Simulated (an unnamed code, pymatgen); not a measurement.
# Powder pattern of SrTi₂Ni₂

Space group I4/mmm (no. 139), a = 4.4117 Å, c = 9.8943 Å.

| site | atom | x | y | z |
| --- | --- | --- | --- | --- |
| 2a | Sr | 0 | 0 | 0 |
| 4d | Ni | 1/2 | 0 | 1/4 |
| 4e | Ti | 1/2 | 1/2 | 0.1547 |

A made-up structure: cell and coordinates come from a PBEsol relaxation of a made-up starting structure.

Q: Which lines appear with X-rays of λ = 0.6887 Å between 1° and 30°, and how strong are they (lines of intensity 1 or more; no thermal factor)?

| 2θ (°) | d (Å) | I | hkl |
| --- | --- | --- | --- |
| 7.983 | 4.9471 | 21.6 | 002 |
| 9.805 | 4.0293 | 9.1 | 101 |
| 12.675 | 3.1195 | 6.4 | 110 |
| 14.981 | 2.6415 | 96.5 | 103 |
| 14.997 | 2.6387 | 100.0 | 112 |
| 16.004 | 2.4736 | 13.9 | 004 |
| 17.962 | 2.2058 | 88.3 | 200 |
| 19.683 | 2.0147 | 7.9 | 202 |
| 20.468 | 1.9382 | 14.8 | 114 |
| 20.503 | 1.9349 | 3.4 | 211 |
| 21.989 | 1.8055 | 5.8 | 105 |
| 23.469 | 1.6931 | 53.1 | 213 |
| 24.147 | 1.6463 | 17.6 | 204 |
| 25.509 | 1.5598 | 30.9 | 220 |
| 26.769 | 1.4876 | 2.8 | 222 |
| 27.324 | 1.4579 | 46.7 | 116 |
| 28.536 | 1.3972 | 5.5 | 215 |
| 28.580 | 1.3951 | 1.3 | 310 |
| 29.711 | 1.3431 | 12.6 | 303 |
| 29.720 | 1.3427 | 27.4 | 312 |

The strongest lines are 112 at 15.00°, 103 at 14.98° and 200 at 17.96°. Calculated with pymatgen: kinematic powder X-ray diffraction, neutral independent atoms without anomalous dispersion, Lorentz-polarisation factor of an unpolarised beam without monochromator.

Intensity goes as |F|² × multiplicity × Lorentz-polarisation factor, with F = Σ f exp(−B s²) × Σ exp 2πi(hx + ky + lz) over the elements, s = sin θ/λ (f in electrons):

| hkl | s (Å⁻¹) | Sr: f·T × phase sum | Ni: f·T × phase sum | Ti: f·T × phase sum | abs F | m | LP | I |
| --- | --- | --- | --- | --- | --- | --- | --- | --- |
| 112 | 0.189 | 30.43 × (2.00) | 22.55 × (4.00) | 16.37 × (-1.46) | 127.1 | 8 | 114.5 | 100.0 |
| 101 | 0.124 | 33.36 × (2.00) | 24.93 × (0.00) | 18.54 × (-2.25) | 24.9 | 8 | 270.9 | 9.1 |
| 204 | 0.304 | 25.75 × (2.00) | 18.53 × (4.00) | 13.08 × (-2.93) | 87.3 | 8 | 42.8 | 17.6 |

For 112, |F| is 59 % of what all atoms in phase would give; for 101 it is 10 %.

Predict the lines for neutrons of λ = 1.909 Å, 0° to 105° (lines of intensity 2 or more), with isotropic B of 1.1 Å² (Sr), 0.82 Å² (Ni) and 1.02 Å² (Ti).

| 2θ (°) | d (Å) | I | hkl |
| --- | --- | --- | --- |
| 22.249 | 4.9471 | 11.9 | 002 |
| 27.406 | 4.0293 | 30.2 | 101 |
| 35.634 | 3.1195 | 32.3 | 110 |
| 42.413 | 2.6387 | 100.0 | 112 |
| 45.397 | 2.4736 | 25.8 | 004 |
| 51.280 | 2.2058 | 16.8 | 200 |
| 56.560 | 2.0147 | 8.2 | 202 |
| 59.006 | 1.9382 | 4.6 | 114 |
| 59.117 | 1.9349 | 13.9 | 211 |
| 63.829 | 1.8055 | 3.3 | 105 |
| 70.735 | 1.6490 | 4.4 | 006 |
| 70.870 | 1.6463 | 47.2 | 204 |
| 75.461 | 1.5598 | 8.8 | 220 |
| 79.829 | 1.4876 | 4.8 | 222 |
| 81.796 | 1.4579 | 16.6 | 116 |
| 82.022 | 1.4546 | 4.1 | 301 |
| 86.183 | 1.3972 | 4.1 | 215 |
| 86.342 | 1.3951 | 14.3 | 310 |
| 90.324 | 1.3461 | 5.1 | 107 |
| 90.611 | 1.3427 | 57.0 | 312 |
| 92.553 | 1.3208 | 12.4 | 206 |
| 92.681 | 1.3194 | 32.6 | 224 |
| 101.024 | 1.2368 | 5.2 | 008 |
| 103.533 | 1.2152 | 4.6 | 314 |
| 103.632 | 1.2143 | 6.2 | 321 |

The strongest lines are 112 at 42.41°, 312 at 90.61° and 204 at 70.87°. These are simulated lines (pymatgen; kinematic powder neutron diffraction, constant wavelength, bound coherent scattering lengths of natural elements, Lorentz factor 1/(sin² θ cos θ), nuclear scattering alone).

Intensity goes as |F|² × multiplicity × Lorentz factor, with F = Σ b exp(−B s²) × Σ exp 2πi(hx + ky + lz) over the elements, s = sin θ/λ (b in fm):

| hkl | s (Å⁻¹) | Sr: b·T × phase sum | Ni: b·T × phase sum | Ti: b·T × phase sum | abs F | m | L | I |
| --- | --- | --- | --- | --- | --- | --- | --- | --- |
| 112 | 0.189 | 6.75 × (2.00) | 10.00 × (4.00) | -3.31 × (-1.46) | 58.3 | 8 | 8.2 | 100.0 |
| 202 | 0.248 | 6.56 × (2.00) | 9.79 × (-4.00) | -3.23 × (-1.46) | 21.3 | 8 | 5.1 | 8.3 |
| 204 | 0.304 | 6.34 × (2.00) | 9.55 × (4.00) | -3.13 × (-2.93) | 60.1 | 8 | 3.7 | 47.2 |

For 112, |F| is 87 % of what all atoms in phase would give; for 202 it is 33 %.

Scattering powers: Sr Z = 38, b = 7.02 fm, Ni Z = 28, b = 10.3 fm and Ti Z = 22, b = -3.438 fm. Ti scatters neutrons with a negative length.

Run times and hardware (SrTi2Ni2), all on 4 threads of Arm Neoverse N1, shared host:

| program | run | level | atoms | k-mesh | cutoff | wall time |
| --- | --- | --- | --- | --- | --- | --- |
| pymatgen | X-ray powder pattern | – | – | – | – | 2 s |
| pymatgen | neutron powder pattern | – | – | – | – | 1.9 s |
| unnamed code | cell relaxation | PBEsol, spin-polarised | 5 | 9×9×9 | 420 eV | 3.3 min |

[A formula made up here can match a known compound.]
